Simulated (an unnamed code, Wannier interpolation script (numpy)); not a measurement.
## Spin Hall response of honeycomb SnPb sheet capped with I on both sides

How well does honeycomb SnPb sheet capped with I on both sides turn a charge current into a spin current?

Main program and level: unnamed code; PBE, plane waves, spinors with spin–orbit coupling; Wannier interpolation.

## 1. Starting point

The cell holds 4 atoms: 1 Sn, 1 Pb and 2 I. Its edges and angles: a = 5.067 Å, b = 5.067 Å, c = 19.230 Å, α = 90.0°, β = 90.0°, γ = 120.0°. own sheet built from covalent radii, 13 A of vacuum; start for a relaxation. Vacuum lies along c.

 

## 2. Coarse relaxation

The built sheet is only a guess, so atoms and in-plane cell are relaxed first, cheaply: no spin–orbit coupling and a coarse mesh. The height of the cell is held.

input.yaml reads:

```yaml
crystal:
  lattice:
    - [5.066998, 0.0, 0.0]
    - [-2.533499, 4.388149, 0.0]
    - [0.0, 0.0, 19.23]
  atoms:
    - { symbol: Sn, position: [0.33333333, 0.66666667, 0.51651066] }
    - { symbol: Pb, position: [0.66666667, 0.33333333, 0.48530941] }
    - { symbol: I, position: [0.33333333, 0.66666667, 0.66107644] }
    - { symbol: I, position: [0.66666667, 0.33333333, 0.33710348] }
kpoints:
  mp_grid: { grid: [4, 4, 1] }
scf:
  occupations: { method: fermi_dirac, width: 0.05 }
  max_iter: 100
  lower_state_search: "off"
hamiltonian:
  xc: pbe
  pseudopotentials: { kind: paw, paw: { folder: soft_1 } }
relax:
  adjacent_minimum: "off"
  f_tol: 0.05
  max_steps: 40
  cell: { fix: [c, alpha, beta] }
```

Started as:

```console
$ dft run input.yaml --threads 4 --pin off --max-ram 10240MiB --backend cpu --events-out ev --progress --plain --runs-dir out
```

Numbers of over 12 decimals in the logs are rounded to 6 here.

Log:

```text
Engine: dft, aarch64-unknown-linux-gnu
Pseudopotentials: kind: paw
Pseudopotential: Sn, paw, valence charge 14, recommended cutoff 420 eV (normal), soft_1/Sn.paw
Pseudopotential: Pb, paw, valence charge 14, recommended cutoff 420 eV (normal), soft_1/Pb.paw
Pseudopotential: I, paw, valence charge 17, recommended cutoff 420 eV (normal), soft_1/I.paw
Functional definition: PBE
[...]
cell:  # Å, volume = 441.8248 Å³
    - [5.150745, 0.0, 0]
    - [-2.575373, 4.460676, 0]
    - [0, 0, 19.23]
  atoms:
    - { symbol: Sn, position: [0.333333, 0.666667, 0.517979] }
    - { symbol: Pb, position: [0.666667, 0.333333, 0.484103] }
    - { symbol: I, position: [0.333333, 0.666667, 0.661050] }
    - { symbol: I, position: [0.666667, 0.333333, 0.336868] }
[key lines of the parts left out:]
SCF converged after 7 iterations
Free energy (F): -32959.813737 eV
Fermi energy:    -1.379177 eV
P = ⅓ Tr σ = 0.0012 GPa (0.012 kbar)
```

The job ended after 12 s (4 threads of Arm Neoverse V1, shared host; peak memory 0.76 GiB).

The steps of the relaxation:

```
step  energy less that of the first step (eV)  largest force component (eV/Å)  pressure (GPa)  volume (Å³)
   1                                   0.0000                          0.3339            0.10       427.57
   2                                  -0.0110                          0.0937           -0.03       433.98
   3                                  -0.0180                          0.0779            0.10       436.61
   4                                  -0.0193                          0.0212            0.04       438.60
   5                                  -0.0198                          0.0063            0.00       441.82
  6*                                  -0.0202                          0.0063            0.00       441.82
```

Relaxation steps marked * repeat the geometry before them on a plane-wave basis chosen anew for their cell, so energy and pressure can jump there.

Forces are held to the 6 operations that the run works with; a distortion that breaks them can't arise in this run.

```
cell as run  before  after  change
      a (Å)   5.067  5.151  +1.7 %
      b (Å)   5.067  5.151  +1.7 %
```

The atoms that moved most (Å, along periodic axes as changes of fractional coordinates times the final cell, across vacuum about the mean position):

```
atom     dx     dy      dz  length
 Sn1  0.000  0.000   0.028   0.028
 Pb2  0.000  0.000  -0.023   0.023
```

Final coordinates:

```xyz
4
Lattice="5.1507 0.0000 0.0000 -2.5754 4.4607 0.0000 0.0000 0.0000 19.2300" Properties=species:S:1:pos:R:3
Sn    0.0000    2.9738    9.9607
Pb    2.5754    1.4869    9.3093
I     0.0000    2.9738   12.7120
I     2.5754    1.4869    6.4780
```

## 3. Relaxation

A finer mesh and a tighter force limit carry the relaxation on; a new start also renews the basis for the changed cell.

input.yaml, the sections that differ from step 2:

```yaml
crystal:
  lattice:
    - [5.1507453937, 0.0, 0.0]
    - [-2.5753726969, 4.4606763594, 0.0]
    - [0.0, 0.0, 19.23]
  atoms:
    - { symbol: Sn, position: [0.3333333333, 0.6666666667, 0.5179791946] }
    - { symbol: Pb, position: [0.6666666667, 0.3333333333, 0.4841027386] }
    - { symbol: I, position: [0.3333333333, 0.6666666667, 0.6610500229] }
    - { symbol: I, position: [0.6666666667, 0.3333333333, 0.336868034] }
kpoints:
  mp_grid: { grid: [6, 6, 1] }
relax:
  adjacent_minimum: "off"
  f_tol: 0.01
  max_steps: 60
  cell: { fix: [c, alpha, beta] }
# scf, hamiltonian: as in step 2
```

Log:

```text
[...]
Crystal: 4 atoms, lattice volume = 441.825 Å³
Basis set: ecut = 420 eV, 8723 PW (Γ), exchange–correlation on 72×72×270 points (8 copies of the dense FFT grid, shifted against one another)
Bands: 38, of which v1, the nominal top of the filled ones, is band 31 counted from 1 (30 counted from 0)
Symmetry: 6 space group operations
[...]
k-points: 7 of 36 (time reversal used)
[...]
--- Relaxed structure (4 steps of the walk, 4 accepted, 1 SCFs on fresh bases) ---
[...]
cell:  # Å, volume = 439.7735 Å³
    - [5.138775, 2.880050394018516e-11, 0]
    - [-2.569387, 4.450309, 0]
    - [0, 0, 19.23]
  atoms:
    - { symbol: Sn, position: [0.333333, 0.666667, 0.518590] }
    - { symbol: Pb, position: [0.666667, 0.333333, 0.483477] }
    - { symbol: I, position: [0.333333, 0.666667, 0.661475] }
    - { symbol: I, position: [0.666667, 0.333333, 0.336457] }
[key lines of the parts left out:]
SCF converged after 6 iterations
Free energy (F): -32959.840387 eV
Fermi energy:    -1.341306 eV
P = ⅓ Tr σ = -0.0072 GPa (-0.072 kbar)
```

Wall time 13 s (4 threads); peak memory 0.83 GiB; 51 s of CPU time.

Step by step:

```csv
step,energy less that of the first step (eV),largest force component (eV/Å),pressure (GPa),volume (Å³)
1,0.0000,0.0408,-0.02,441.82
2,-0.0001,0.0215,-0.04,440.48
3,-0.0005,0.0165,-0.01,440.32
4,-0.0006,0.0051,-0.01,439.77
5*,-0.0006,0.0051,-0.01,439.77
```

Relaxation steps marked * repeat the geometry before them on a plane-wave basis chosen anew for their cell, so energy and pressure can jump there.

Forces are held to the 6 operations that the run works with; a distortion that breaks them can't arise in this run.

```
cell as run  before  after  change
      a (Å)   5.151  5.139  -0.2 %
      b (Å)   5.151  5.139  -0.2 %
```

The atoms that moved most (Å, along periodic axes as changes of fractional coordinates times the final cell, across vacuum about the mean position):

| atom | dx | dy | dz | length |
| --- | --- | --- | --- | --- |
| Pb2 | 0.000 | 0.000 | -0.012 | 0.012 |
| Sn1 | 0.000 | 0.000 | 0.012 | 0.012 |
| I3 | 0.000 | 0.000 | 0.008 | 0.008 |
| I4 | 0.000 | 0.000 | -0.008 | 0.008 |

Final coordinates:

```cif
data_structure
_symmetry_space_group_name_H-M 'P 1'
_symmetry_Int_Tables_number 1
_cell_length_a 5.1388
_cell_length_b 5.1388
_cell_length_c 19.2300
_cell_angle_alpha 90.000
_cell_angle_beta 90.000
_cell_angle_gamma 120.000
_cell_volume 439.77
loop_
_atom_site_label
_atom_site_type_symbol
_atom_site_fract_x
_atom_site_fract_y
_atom_site_fract_z
_atom_site_occupancy
Sn1 Sn 0.33333 0.66667 0.51859 1
Pb2 Pb 0.66667 0.33333 0.48348 1
I3 I 0.33333 0.66667 0.66148 1
I4 I 0.66667 0.33333 0.33646 1
```

The relaxations use PAW potentials, the runs below norm-conserving ones.

## 4. SCF on spinors

A spin Hall current needs spin–orbit coupling here, so the states are spinors from the start. The run fixes the density and the energy scale for the windows of the Wannier step. A path through the zone is solved too, as a test for the model.

input.yaml reads:

```yaml
crystal:
  lattice:
    - [5.1387746181, 0.0, 0.0]
    - [-2.5693873091, 4.4503093636, 0.0]
    - [0.0, 0.0, 19.23]
  atoms:
    - { symbol: Sn, position: [0.3333333333, 0.6666666667, 0.5185903582] }
    - { symbol: Pb, position: [0.6666666667, 0.3333333333, 0.4834770418] }
    - { symbol: I, position: [0.3333333333, 0.6666666667, 0.6614754294] }
    - { symbol: I, position: [0.6666666667, 0.3333333333, 0.3364571607] }
kpoints:
  mp_grid: { grid: [6, 6, 1], shift: [0.5, 0.5, 0.0] }
  band_path:
    path:
      - [0.0, 0.0, 0.0]
      - [0.5, 0.0, 0.0]
      - [0.3333333333, 0.3333333333, 0.0]
      - [0.0, 0.0, 0.0]
    npoints: 15
scf:
  occupations: { method: fermi_dirac, width: 0.05 }
  n_extra_bands: 12
  max_iter: 120
  lower_state_search: "off"
hamiltonian:
  xc: pbe
  pseudopotentials: { kind: nc_fr }
magnetization:
  noncollinear: true
  spin_orbit: true
basis:
  ecutwfc: 780.0
  xc_grid: 4
output:
  write_bands: true
  eigenvalues: true
checkpoint:
  write: ck
```

Log:

```text
Warning: basis.ecutwfc = 780 eV is below the records' recommended 979.609905 eV, and the density's cutoff is lower with it unless basis.ecutrho_ratio is high enough to keep the records' density cutoff: compare with a run at a higher cutoff
Warning: crystal.symmetry: narrowed to the stabiliser of the k-point mesh — unitary ops 6 → 2, anti-unitary 6 → 2; excluded 8 operations that carry a point of the 6×6×1 mesh (shift [0.5, 0.5, 0]) off the mesh (the run samples exactly the mesh kpoints.mp_grid names, as under crystal.symmetry.detect: false, and its converged state has the mesh's symmetry, not the crystal's; ε∞, the Born charges and the force constants  [...]
[...]
non-collinear run that drives no moment, with spin-orbit: no starting moment large enough to seed its density (crystal.atoms[].spin), no starting occupations that ask for one, no magnetisation constraint and no magnetic field, so the semilocal B_xc is pinned to zero
Crystal: 4 atoms, lattice volume = 439.774 Å³
Basis set: ecut = 780 eV, 21753 PW (Γ), exchange–correlation on 192×192×720 points (64 copies of the dense FFT grid, shifted against one another)
Bands: 54, of which v1, the nominal top of the filled ones, is band 42 counted from 1 (41 counted from 0)
Symmetry: 2 space group operations + 2 with time reversal
k-points: 12 of 36 (time reversal used)
Projection manifold: j_resolved (fully-relativistic pseudo-atomic orbitals)
[...]
SCF iter   1: F=—  HF=-4760.978311 eV  |F-HF|=—  |Δ(HF+E_count)|=         —  Δρ=9.87e-3  dr2=1.31e0  dr2_m=0.00e0 (ungated)  ethr=3.10e-3  |M|=0.00e0 ∫|m|=0.00e0 μB  |m|>n=0.0e0 m-floor=0.0e0 τ_xc=0.0e0  β_m=0.30  ⟨swp⟩=11.2  Hψ=3743  notcnv=0  defer=11
[...]
spin=Noncollinear: Resta preconditioning applied to the charge; magnetization (m_x, m_y, m_z) channels mix plain (no charge-response kernel on spin).
SCF iter   2: F=—  HF=-4760.741927 eV  |F-HF|=—  |Δ(HF+E_count)|=   2.36e-1  Δρ=6.42e-3  dr2=3.10e-1  dr2_m=0.00e0 (ungated)  ethr=3.10e-3  |M|=0.00e0 ∫|m|=0.00e0 μB  |m|>n=0.0e0 m-floor=0.0e0 τ_xc=0.0e0  β_m=0.43  ⟨swp⟩=2.8  Hψ=830  notcnv=0  defer=57
[...]
SCF iter   9: F=-4760.699808 eV  HF=-4760.699808 eV  |F-HF|=6.19e-8  |Δ(HF+E_count)|=   1.70e-6  Δρ=3.17e-6  dr2=8.28e-8  dr2_m=0.00e0 (ungated)  ethr=2.38e-10  |M|=0.00e0 ∫|m|=0.00e0 μB  |m|>n=0.0e0 m-floor=0.0e0 τ_xc=0.0e0  ⟨swp⟩=15.0  Hψ=3525  notcnv=0
SCF 1 converged in 9 iterations: F = -4760.699808 eV  dr2 = 8.28e-8
NSCF: frozen V_eff on 46 k-points
SCF converged after 9 iterations
Magnetization: |M| = 0.0000 μB,  M = (+0.0000, +0.0000, +0.0000) μB
Absolute magnetization: 0.0000 μB (∫|m|)
  site 0: m = (+0.0000, +0.0000, +0.0000) μB, |m| = 0.0000 μB  (R = 1.13 Å)
  site 1: m = (+0.0000, +0.0000, +0.0000) μB, |m| = 0.0000 μB  (R = 1.17 Å)
  site 2: m = (+0.0000, +0.0000, +0.0000) μB, |m| = 0.0000 μB  (R = 1.13 Å)
  site 3: m = (+0.0000, +0.0000, +0.0000) μB, |m| = 0.0000 μB  (R = 1.17 Å)
Free energy (F): -4760.699808 eV
[...]
Internal energy: -4760.699485 eV  (E = F + TS)
E sigma→0 (E₀):  -4760.699646 eV
Entropy (-TS):   -0.000322 eV (-0.081 meV/atom)
Fermi energy:    -1.551819 eV
[...]
--- Band table (eV; the first three rows and the last of 12) ---
  k-point 0: bands = [... 38 lower, -2.5474, -2.4509, -1.9454, -1.8410, -1.2061, -1.1062, 0.2284, 0.2807, ... 8 higher]
  k-point 1: bands = [... 38 lower, -2.7619, -2.6189, -2.1231, -2.0188, -0.8678, -0.7187, 0.5459, 0.6089, ... 8 higher]
  k-point 2: bands = [... 38 lower, -2.8485, -2.7390, -2.2374, -2.1563, -0.8620, -0.7191, 0.8773, 0.9523, ... 8 higher]
  k-point 11: bands = [... 38 lower, -2.7627, -2.7572, -2.0994, -2.0896, -1.0308, -1.0301, 0.7733, 0.8341, ... 8 higher]
```

Wall time 3.9 min (4 threads); peak memory 5.2 GiB; 15 min of CPU time.

Reading the cycles: dr2 is the Hartree energy of the density residual (eV), the measure of convergence; HF is the Harris–Foulkes estimate of the energy, which meets the free energy F at convergence.

This step gave:

```
Fermi energy                      : -1.552 eV
gap, the smaller of mesh and path : 0.553 eV
```

The run, held to time reversal, converged; its Fermi energy lies at -1.55 eV on this program's zero.

The cutoff lies under the one recommended for these potentials, to save time; total energies need not be converged at it.

## 5. Topological invariants

The run restarts from the converged density, follows the filled states over planes of the zone, and reads parities where the symmetry of the state allows it.

input.yaml: that of step 4 with these lines changed.

```diff
@@ -12,9 +12,2 @@
   mp_grid: { grid: [6, 6, 1], shift: [0.5, 0.5, 0.0] }
-  band_path:
-    path:
-      - [0.0, 0.0, 0.0]
-      - [0.5, 0.0, 0.0]
-      - [0.3333333333, 0.3333333333, 0.0]
-      - [0.0, 0.0, 0.0]
-    npoints: 15
 scf:
@@ -33,6 +26,5 @@
   xc_grid: 4
+checkpoint:
+  read: ck
 output:
-  write_bands: true
-  eigenvalues: true
-checkpoint:
-  write: ck
+  topological_invariants: true
```

Log:

```text
[...]
Crystal: 4 atoms, lattice volume = 439.774 Å³
Basis set: ecut = 780 eV, 21753 PW (Γ), exchange–correlation on 192×192×720 points (64 copies of the dense FFT grid, shifted against one another)
Bands: 54, of which v1, the nominal top of the filled ones, is band 42 counted from 1 (41 counted from 0)
[...]
--- Topological invariants of the lowest 42 bands, as many as the electrons (of this functional, at the state reached) ---
  two sampled axes: the sheet's index is ν = 1
  bands 42 and 43 are separated throughout the plane, as estimated from the states at the SCF's k-points
  smallest direct gap kept (no minimum is searched for): 0.6027 eV, known to 8.5e-4 eV, at k = (-0.0417, 0.1250, 0.0000) in reciprocal vectors
  plane       ν
  k3 = 0      1
[key lines of the parts left out:]
Converged-ψ floor refinement (derivative, response, wavefunction or occupation consumer): ⟨swp⟩=10.1  Hψ=2938  notcnv=0
SCF converged after 3 iterations
Magnetization: |M| = 0.0000 μB,  M = (+0.0000, +0.0000, +0.0000) μB
Free energy (F): -4760.699808 eV
Fermi energy:    -1.551794 eV
```

Run time: 3 min. Hardware: 4 threads; peak memory 5 GiB.

Planes of the zone:

| normal | place | result |
| --- | --- | --- |
| b3 | centre | ν = 1 |

The Z₂ index is 1: the filled bands are those of a quantum spin Hall system, with protected edge states across the direct gap.

## 6. Overlaps and projections

The dense sums are done on a tight-binding model made from this coarse mesh. The frozen window covers the Fermi energy, where the model has to be best; the outer window reaches high to give the trial orbitals states to project on.

Trial orbitals: Sn 5s, Sn 5p, Pb 6s, Pb 6p, I 5s and I 5p (32 spinor functions). The windows are counted from -1.57 eV, midway between the highest filled and the lowest empty state of the run before: outer to 10.3 eV above it, frozen to 3.3 eV.

input.yaml: that of step 5 with these lines changed.

```diff
@@ -28,3 +28,23 @@
   read: ck
+  post_process_only: true
 output:
-  topological_invariants: true
+  wannier:
+    kmesh: [3, 3, 1]
+    projections:
+      - { species: Sn, l: s, shell: 5 }
+      - { species: Sn, l: p, shell: 5 }
+      - { species: Pb, l: s, shell: 6 }
+      - { species: Pb, l: p, shell: 6 }
+      - { species: I, l: s, shell: 5 }
+      - { species: I, l: p, shell: 5 }
+    seedname: w
+    disentanglement:
+      window: [-13.96, 8.72]
+      frozen_window: [-13.96, 1.71]
+      conv_tol: 1.0e-07
+      mix: 1.0
+    minimise: true
+    stability_check: false
+    conv_tol: 1.0e-05
+    max_iter: 1500
+    write_tb: true
```

Log:

```text
[...]
Warning: output.wannier: this run holds 4 of the 12 operations that detection took (kpoints.mp_grid), so the run can fail to see an end of the output.wannier set that cuts through a set of degenerate bands, and the model can then silently break the crystal's symmetry. What to do: give kpoints.mp_grid no shift and equal divisions along equivalent axes, or check for yourself that at every k-point of the Wannier mesh no band at which the set begins or ends (the .win file names its bands) is degenerate with its neighbour outside the set; treat bands that lie close to each other as possible partners: [rest of the remark cut]
[...]
Crystal: 4 atoms, lattice volume = 439.774 Å³
Basis set: ecut = 780 eV, 21753 PW (Γ), exchange–correlation on 192×192×720 points (64 copies of the dense FFT grid, shifted against one another)
Bands: 54, of which v1, the nominal top of the filled ones, is band 42 counted from 1 (41 counted from 0)
Symmetry: 2 space group operations + 2 with time reversal
k-points: 12 of 36 (time reversal used)
Projection manifold: j_resolved (fully-relativistic pseudo-atomic orbitals)
[...]
SCF 1: post-processed at a frozen density
[...]
WARN: eigensolver did not converge (k=0): 4 band(s) unlocked after 20 sweeps at ethr=1.10e-12 eV (storage-precision floor; scheduled 1.00e-12 eV) (lowest unlocked band 50, counted from 0; max residual 1.64e-4 eV among the unlocked bands, 1.64e-4 eV over every band; other slots of this pass that fall short are told together in one closing line; warning suppressed until the next SCF loop or pass starts)
WARN: eigensolver did not converge in 6 slots of this pass, the one above among them; of largest residual over every band (k=1): 2 band(s) unlocked (lowest unlocked band 52, counted from 0; max residual 1.77e-3 eV among the unlocked bands, 1.77e-3 eV over every band); of lowest unlocked band (k=0): band 50
the Wannier pass solved 6 of the 9 points of its mesh, and has the states at the others by symmetry: states obtained by the crystal's operations at points that were solved too leave a residual of 1.50e-13 eV (read by the count's bands and the next), within 1.67e-5 eV
[...]
post-processed at a frozen density (a non-self-consistent diagonalisation pass)
Frozen density: held to its close (this run's Kohn–Sham map moves it by 1.009 times the closing residual that it is held to, a close tighter than 2.5e-8 e/Å³ being held as that figure; up to 4 times is held)
Magnetization: |M| = 0.0000 μB,  M = (+0.0000, +0.0000, +0.0000) μB
Absolute magnetization: 0.0000 μB (∫|m|)
  site 0: m = (+0.0000, +0.0000, +0.0000) μB, |m| = 0.0000 μB  (R = 1.13 Å)
  site 1: m = (+0.0000, +0.0000, +0.0000) μB, |m| = 0.0000 μB  (R = 1.17 Å)
  site 2: m = (+0.0000, +0.0000, +0.0000) μB, |m| = 0.0000 μB  (R = 1.13 Å)
  site 3: m = (+0.0000, +0.0000, +0.0000) μB, |m| = 0.0000 μB  (R = 1.17 Å)
Free energy (F): -4760.699808 eV
[...]
Internal energy: -4760.699485 eV  (E = F + TS)
E sigma→0 (E₀):  -4760.699646 eV
Entropy (-TS):   -0.000322 eV (-0.081 meV/atom)
Fermi energy:    -1.551819 eV
[...]
--- Band table (eV; the first three rows and the last of 12) ---
  k-point 0: bands = [... 38 lower, -2.5474, -2.4509, -1.9454, -1.8410, -1.2061, -1.1062, 0.2284, 0.2807, ... 8 higher]
  k-point 1: bands = [... 38 lower, -2.7619, -2.6189, -2.1231, -2.0188, -0.8678, -0.7187, 0.5459, 0.6089, ... 8 higher]
  k-point 2: bands = [... 38 lower, -2.8485, -2.7390, -2.2374, -2.1563, -0.8620, -0.7191, 0.8773, 0.9523, ... 8 higher]
  k-point 11: bands = [... 38 lower, -2.7627, -2.7572, -2.0994, -2.0896, -1.0308, -1.0301, 0.7733, 0.8341, ... 8 higher]
Wannier search: line search 1 of at most 1500: gauge-dependent spread (as the search counts it) 22.2747467 Å², largest recent change 3.0e0 Å² against conv_tol 1.0e-5 Å², 0 stops escaped
[...]
WARN: <dir> 8 periodic images of 8 elements of H(R) lie 4.88e-4 to 1.95e-3 Å beyond their element's nearest image, near the 9.77e-4 Å window within which an element is shared among its images; whether they share it moves the interpolated H(k) by 5.3e-3 eV (Frobenius norm, root mean square over the Brillouin zone); at the model's own mesh points H(k) does not change
```

Wall time 5.8 min (4 threads); peak memory 5.6 GiB; 23 min of CPU time.

Numbers from this step:

```yaml
gauge_invariant_spread: 50.51 Å²
total_spread: 60.41 Å²
line_searches_of_the_spread: 240
subspace_iterations: 20
```

The run warns that some states missed the solver's threshold; the test on the path below shows whether that reached the model.

[end of part 1 of 2]

[Logs and program files are shortened in this print: banners, set-up blocks, solver, clock and traceback lines can be left out without a mark of their own.]

[Logs are printed without paths, hosts, clocks, repeated set-up lines and the standing remarks that a program may print on its own settings, such as how far it seeks lower states.]

[Hosts, paths, dates, database ids (printed as entryN), source tags and the programs' standing remarks are cut or masked in the printed files.]

[Where a cell is said to come from a database of computed structures, the database is the Materials Project.]

[Lattice constants of own cells that a recipe calls measured were typed without a cited source.]
